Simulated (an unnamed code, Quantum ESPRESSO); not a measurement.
# Gate doping of Cl-CC-Cl chair, 1 layer, part 4 of 7

How rigid are the bands of Cl-CC-Cl chair, 1 layer under field-effect doping?

Quantum ESPRESSO 7.5; plane-wave DFT, PBE, GBRV ultrasoft pseudopotentials; geometry by the unnamed code with PAW datasets.

So far. Step 3 (SCF with pw.x: neutral sheet, no gate): The run needed 17 iterations to bring the estimated error under 1e-07 Ry. Step 6 (Band structure: neutral sheet, no gate): Along this path the valence top lies at Γ and the conduction bottom at Γ.

## 7. Ground state: charge -0.0218 e against a gate

gate = .true. adds a charged plate at zgate that balances tot_charge; a barrier (block_1 to block_2, block_height) keeps the electrons off it, and dipfield leaves the far side free of field. Negative tot_charge adds electrons. The total energies that the log prints beside a gate are not used here.

g1.in

```
&control
  prefix = 'g1'
  outdir = './out'
  pseudo_dir = './pseudo'
  calculation = 'scf'
  tprnfor = .true.
  tefield = .true.
  dipfield = .true.
  gate = .true.
/
&system
  ibrav = 0
  nat = 4
  ntyp = 2
  ecutwfc = 40
  ecutrho = 200
  occupations = 'smearing'
  smearing = 'fd'
  degauss = 0.004
  edir = 3
  emaxpos = 0.210506
  eopreg = 0.01
  eamp = 0.0
  zgate = 0.222506
  block = .true.
  block_1 = 0.14578
  block_2 = 0.299233
  block_height = 2.0
  tot_charge = -0.0218
  nbnd = 17
/
&electrons
  conv_thr = 1e-07
  mixing_beta = 0.4
  electron_maxstep = 120
  mixing_mode = 'local-TF'
  startingpot = 'file'
/
ATOMIC_SPECIES
  Cl  35.4500  cl_pbe_v1.4.uspp.F.UPF
  C   12.0110  c_pbe_v1.2.uspp.F.UPF
CELL_PARAMETERS angstrom
  2.91236399479853 -0.00000000000000 -0.00000000000000
  -1.45618199739926 2.52218120456265 -0.00000000000000
  -0.00000000000000 -0.00000000000000 26.06666666670000
ATOMIC_POSITIONS crystal
  Cl  0.666666666667 0.333333333333 0.422980793916
  C   0.666666666667 0.333333333333 0.490235704282
  C   0.333333333333 0.666666666667 0.509764295302
  Cl  0.333333333333 0.666666666667 0.577019206500
K_POINTS automatic
  18 18 1 0 0 0
```

Command:

```bash
$ cp -r out/g0.save out/g1.save
$ OMP_NUM_THREADS=1 mpirun -n 4 pw.x -nk 4 -in g1.in > g1.out
```

Output:

```text
[banner, memory and clock lines left out]
Program PWSCF v.7.5 starts
[citation notice left out]

[...]
Message from routine setup:
[...]
bravais-lattice index     =            0
     lattice parameter (alat)  =       5.5036  a.u.
     unit-cell volume          =    1292.1235 (a.u.)^3
     number of atoms/cell      =            4
     number of atomic types    =            2
     number of electrons       =        22.02
     number of Kohn-Sham states=           17
     kinetic-energy cutoff     =      40.0000  Ry
     charge density cutoff     =     200.0000  Ry
     scf convergence threshold =      1.0E-07
     mixing beta               =       0.4000
     number of iterations used =            8  local-TF  mixing
     Exchange-correlation= SLA  PW   PBE  PBE
                           (   1   4   3   4   0   0   0)

[...]
PseudoPot. # 1 for Cl read from file:
     ./pseudo/cl_pbe_v1.4.uspp.F.UPF
     Pseudo is Ultrasoft + core correction, Zval =  7.0
     Generated by new atomic code, or converted to UPF format
     Using radial grid of  909 points,  6 beta functions with:
                l(1) =   0
                l(2) =   0
                l(3) =   1
                l(4) =   1
                l(5) =   2
                l(6) =   2
     Q(r) pseudized with  8 coefficients,  rinner =    1.300   1.300   1.300
                                                       1.300   1.300

     PseudoPot. # 2 for C  read from file:
     ./pseudo/c_pbe_v1.2.uspp.F.UPF
     Pseudo is Ultrasoft + core correction, Zval =  4.0
     Generated by new atomic code, or converted to UPF format
     Using radial grid of  721 points,  4 beta functions with:
                l(1) =   0
                l(2) =   0
                l(3) =   1
                l(4) =   1
     Q(r) pseudized with  8 coefficients,  rinner =    1.100   1.100   1.100

     atomic species   valence    mass     pseudopotential
     Cl                7.00    35.45000     Cl( 1.00)
     C                 4.00    12.01100     C ( 1.00)

      6 Sym. Ops. (no inversion) found

                                    s                        frac. trans.

      isym =  1     identity

 cryst.   s( 1) = (     1          0          0      )
                  (     0          1          0      )
                  (     0          0          1      )

 cart.    s( 1) = (  1.0000000  0.0000000  0.0000000 )
                  (  0.0000000  1.0000000  0.0000000 )
                  (  0.0000000  0.0000000  1.0000000 )

      isym =  2     120 deg rotation - cryst. axis [0,0,1]

 cryst.   s( 2) = (     0          1          0      )
                  (    -1         -1          0      )
                  (     0          0          1      )

 cart.    s( 2) = ( -0.5000000 -0.8660254  0.0000000 )
                  (  0.8660254 -0.5000000  0.0000000 )
                  (  0.0000000  0.0000000  1.0000000 )

      isym =  3     120 deg rotation - cryst. axis [0,0,-1]

 cryst.   s( 3) = (    -1         -1          0      )
                  (     1          0          0      )
                  (     0          0          1      )

 cart.    s( 3) = ( -0.5000000  0.8660254  0.0000000 )
                  ( -0.8660254 -0.5000000  0.0000000 )
                  (  0.0000000  0.0000000  1.0000000 )

      isym =  4     inv. 180 deg rotation - cart. axis [1,0,0]

 cryst.   s( 4) = (    -1          0          0      )
                  (     1          1          0      )
                  (     0          0          1      )

 cart.    s( 4) = ( -1.0000000  0.0000000  0.0000000 )
                  (  0.0000000  1.0000000  0.0000000 )
                  (  0.0000000  0.0000000  1.0000000 )

      isym =  5     inv. 180 deg rotation - cryst. axis [0,1,0]

 cryst.   s( 5) = (     1          1          0      )
                  (     0         -1          0      )
                  (     0          0          1      )

 cart.    s( 5) = (  0.5000000  0.8660254  0.0000000 )
                  (  0.8660254 -0.5000000  0.0000000 )
                  (  0.0000000  0.0000000  1.0000000 )

      isym =  6     inv. 180 deg rotation - cryst. axis [1,1,0]

 cryst.   s( 6) = (     0         -1          0      )
                  (    -1          0          0      )
                  (     0          0          1      )

 cart.    s( 6) = (  0.5000000 -0.8660254  0.0000000 )
                  ( -0.8660254 -0.5000000  0.0000000 )
                  (  0.0000000  0.0000000  1.0000000 )

[...]
number of k points=    37  Fermi-Dirac smearing, width (Ry)=  0.0040
[...]
Dense  grid:    61901 G-vectors     FFT dimensions: (  25,  25, 225)

     Smooth grid:    44023 G-vectors     FFT dimensions: (  24,  24, 200)

     Adding charged plate to compensate the charge of the system - add_gatefield
     see PRB 89, 245406 (2014), works only for 2D systems perpendicular to z
                                i.e. 3rd lattice vector is (0,0,c)

        prefactor of the potential in [Ha a.u.]:    -0.005222
               position of the gate within cell:     0.22251
         ion-gate + gate-gate contribution to the total energy:    -2.224091
                         gate-gate contribution:     0.000935

        Adding potential to prevent charge spilling into region of the gate
        Potential is linearly increased and decreased within the first/last eopreg of block_size
[...]
[...]
------------------
[...]
negative rho (up, down):  3.178E-02 0.000E+00

[...]
Dipole               -0.1520 Ry au,         -0.3864 Debye
[...]
total energy              =     -91.23094367 Ry
     estimated scf accuracy    <       0.00004246 Ry

[...]
iteration # 10     ecut=    40.00 Ry     beta= 0.40
[...]
[...]
------------------
[...]
negative rho (up, down):  2.995E-02 0.000E+00

[...]
Dipole               -0.1854 Ry au,         -0.4711 Debye
[...]
total energy              =     -91.23089480 Ry
     estimated scf accuracy    <       0.00000127 Ry

     iteration # 11     ecut=    40.00 Ry     beta= 0.40
[...]
[...]
------------------
[...]
negative rho (up, down):  2.989E-02 0.000E+00

[...]
Dipole               -0.1855 Ry au,         -0.4715 Debye
[...]
total energy              =     -91.23089456 Ry
     estimated scf accuracy    <       0.00000027 Ry

     iteration # 12     ecut=    40.00 Ry     beta= 0.40
[...]
[...]
------------------
[...]
negative rho (up, down):  2.979E-02 0.000E+00

[...]
Dipole               -0.1859 Ry au,         -0.4725 Debye
[...]
total energy              =     -91.23089413 Ry
     estimated scf accuracy    <       0.00000020 Ry

     iteration # 13     ecut=    40.00 Ry     beta= 0.40
[...]
[...]
------------------
[...]
negative rho (up, down):  2.977E-02 0.000E+00

[...]
Dipole               -0.1868 Ry au,         -0.4747 Debye
[...]
End of self-consistent calculation

          k = 0.0000 0.0000 0.0000 (  5607 PWs)   bands (ev):

   -20.4375 -18.9521 -15.3499 -10.0534  -6.3877  -4.7846  -4.7846  -1.8089
    -1.8089  -0.5365  -0.5365   1.0359   1.2824   2.5507   3.2511   3.2511
     3.4094

     occupation numbers
     1.0000   1.0000   1.0000   1.0000   1.0000   1.0000   1.0000   1.0000
     1.0000   1.0000   1.0000   0.8193   0.0466   0.0000   0.0000   0.0000
     0.0000

          k = 0.0000 0.0642 0.0000 (  5603 PWs)   bands (ev):

   -20.3913 -18.9148 -15.3069 -10.0247  -6.3932  -5.0805  -4.8737  -2.0083
    -1.8384  -0.7632  -0.5817   1.1743   1.4265   2.5876   3.2640   3.3709
     3.4854

     occupation numbers
     1.0000   1.0000   1.0000   1.0000   1.0000   1.0000   1.0000   1.0000
     1.0000   1.0000   1.0000   0.2628   0.0035   0.0000   0.0000   0.0000
     0.0000

[...]
the Fermi energy is     1.1182 ev

!    total energy              =     -91.23089408 Ry
     estimated scf accuracy    <       0.00000006 Ry
     smearing contrib. (-TS)   =      -0.00021878 Ry
     internal energy E=F+TS    =     -91.23067530 Ry

     The total energy is F=E-TS. E is the sum of the following terms:
     one-electron contribution =   -1146.32016372 Ry
     hartree contribution      =     578.69641110 Ry
     xc contribution           =     -25.92853672 Ry
     ewald contribution        =     504.54536545 Ry
     electric field correction =       0.00033921 Ry
     gate field correction     =      -2.22409062 Ry

     convergence has been achieved in  13 iterations

     negative rho (up, down):  2.977E-02 0.000E+00

     Forces acting on atoms (cartesian axes, Ry/au):

     atom    1 type  1   force =     0.00000000    0.00000000   -0.00458794
     atom    2 type  2   force =     0.00000000    0.00000000    0.00875718
     atom    3 type  2   force =     0.00000000    0.00000000   -0.00448178
     atom    4 type  1   force =     0.00000000   -0.00000000    0.00031254
     The non-local contrib.  to forces
     atom    1 type  1   force =     0.00000000    0.00000000    0.45923191
     atom    2 type  2   force =     0.00000000    0.00000000   -0.22088018
     atom    3 type  2   force =     0.00000000    0.00000000    0.20889574
     atom    4 type  1   force =     0.00000000   -0.00000000   -0.46515707
     The ionic contribution  to forces
     atom    1 type  1   force =    -0.00000000    0.00000000  -39.87179402
     atom    2 type  2   force =    -0.00000000    0.00000000   -1.85880317
     atom    3 type  2   force =     0.00000000   -0.00000000    1.85880326
     atom    4 type  1   force =     0.00000000   -0.00000000   39.87179392
     The local contribution  to forces
     atom    1 type  1   force =    -0.00000000    0.00000000   39.34951781
     atom    2 type  2   force =    -0.00000000    0.00000000    2.05335528
     atom    3 type  2   force =     0.00000000   -0.00000000   -2.10348490
     atom    4 type  1   force =     0.00000000   -0.00000000  -39.46315988
     The core correction contribution to forces
     atom    1 type  1   force =     0.00000000   -0.00000000   -0.01087807
     atom    2 type  2   force =     0.00000000   -0.00000000    0.00113239
     atom    3 type  2   force =    -0.00000000    0.00000000   -0.00101845
     atom    4 type  1   force =    -0.00000000    0.00000000    0.01092939
     The Hubbard contrib.    to forces
     atom    1 type  1   force =     0.00000000    0.00000000    0.00000000
     atom    2 type  2   force =     0.00000000    0.00000000    0.00000000
     atom    3 type  2   force =     0.00000000    0.00000000    0.00000000
     atom    4 type  1   force =     0.00000000    0.00000000    0.00000000
     The SCF correction term to forces
     atom    1 type  1   force =     0.00000000   -0.00000000    0.00010750
     atom    2 type  2   force =    -0.00000000   -0.00000000    0.00001133
     atom    3 type  2   force =     0.00000001    0.00000000    0.00001261
     atom    4 type  1   force =     0.00000000    0.00000000   -0.00079892

     Gate contribution to forces:
     atom    1 type  1   force =     0.00000000    0.00000000    0.04379334
     atom    2 type  2   force =     0.00000000    0.00000000    0.01940575
     atom    3 type  2   force =     0.00000000    0.00000000    0.01777417
     atom    4 type  1   force =     0.00000000    0.00000000    0.02127151

     Total force =     0.010859     Total SCF correction =     0.000806

[...]
```

Read from the output:

- Fermi energy: 1.118 eV

The run needed 13 iterations to bring the estimated error under 1e-07 Ry.

## 8. Density by pp.x

g1.rho.in

```
&inputpp
  prefix = 'g1'
  outdir = './out'
  filplot = 'g1.rho.dat'
  plot_num = 0
/
```

Command:

```bash
$ OMP_NUM_THREADS=1 mpirun -n 4 pp.x -in g1.rho.in > g1.rho.out
```

Numbers from this step:

* electrons by integration: 22.02 e

The density integrates to 22.022 electrons, as the 22.02 of the input ask.

## 9. Electrostatic potential

The potential should show the barrier, the kink at the plate, the step of the dipole correction and a flat far side.

g1.pot.in

```
&inputpp
  prefix = 'g1'
  outdir = './out'
  filplot = 'g1.pot.dat'
  plot_num = 11
/
```

Command:

```bash
$ OMP_NUM_THREADS=1 mpirun -n 4 pp.x -in g1.pot.in > g1.pot.out
```

Output:

```text
[banner, memory and clock lines left out]
Program POST-PROC v.7.5 starts
[citation notice left out]

[...]
./out/g1.save/

[...]
negative rho (up, down):  2.977E-02 0.000E+00

     Adding external electric field

     Computed dipole along edir(3) :
        Dipole               -0.1868 Ry au,         -0.4747 Debye
        Dipole field         -0.0018 Ry au,

        Potential amp.        0.1771 Ry
        Total length         48.7663 bohr

     Calling punch_plot, plot_num =  11

     Adding external electric field

     Computed dipole along edir(3) :
        Dipole               -0.1868 Ry au,         -0.4747 Debye
        Dipole field         -0.0018 Ry au,

        Potential amp.        0.1771 Ry
        Total length         48.7663 bohr

     Writing data to file  g1.pot.dat
     Message from routine chdens:
     namelist plot not found or invalid, exiting
```

Electrostatic potential energy of an electron, with the sawtooth; zero at the Fermi level. Potential energy, planar mean against z:

```
z (Å)  potential energy, planar mean (eV)
  0.0                                2.38
  0.5                                2.38
  1.0                                2.38
  1.5                                2.38
  2.0                                2.38
  2.5                                2.38
  3.0                                2.38
  3.5                                2.38
  4.0                                23.3
  4.5                                29.6
  5.0                                29.6
  5.5                                29.3
  6.0                                27.3
  6.5                                27.5
  7.0                                27.8
  7.5                                28.1
  8.0                                1.13
  8.5                                1.39
  9.0                                1.62
  9.5                                1.69
 10.0                               0.674
 10.5                               -6.59
 11.0                               -20.5
 11.5                               -9.23
 12.0                               -2.47
 12.5                               -10.2
 13.0                               -17.8
 13.5                               -11.7
 14.0                               -2.63
 14.5                               -7.11
 15.0                               -20.2
 15.5                               -8.55
 16.0                               0.549
 16.5                                2.08
 17.0                                2.33
 17.5                                2.37
 18.0                                2.38
 18.5                                2.38
 19.0                                2.38
 19.5                                2.38
 20.0                                2.38
 20.5                                2.38
 21.0                                2.38
 21.5                                2.38
 22.0                                2.38
 22.5                                2.38
 23.0                                2.38
 23.5                                2.38
 24.0                                2.38
 24.5                                2.38
 25.0                                2.38
 25.5                                2.38
```

[end of part 4 of 7]

[Logs are printed without paths, hosts, clocks, repeated set-up lines and the standing remarks that a program may print on its own settings, such as how far it seeks lower states.]

[Hosts, paths, dates, database ids (printed as entryN), source tags and the programs' standing remarks are cut or masked in the printed files.]

[Maps of the electrostatic potential energy from the unnamed code leave out the sawtooth potential of an applied field or a dipole correction, so their vacuum need not be flat; planar profiles and work functions include it.]
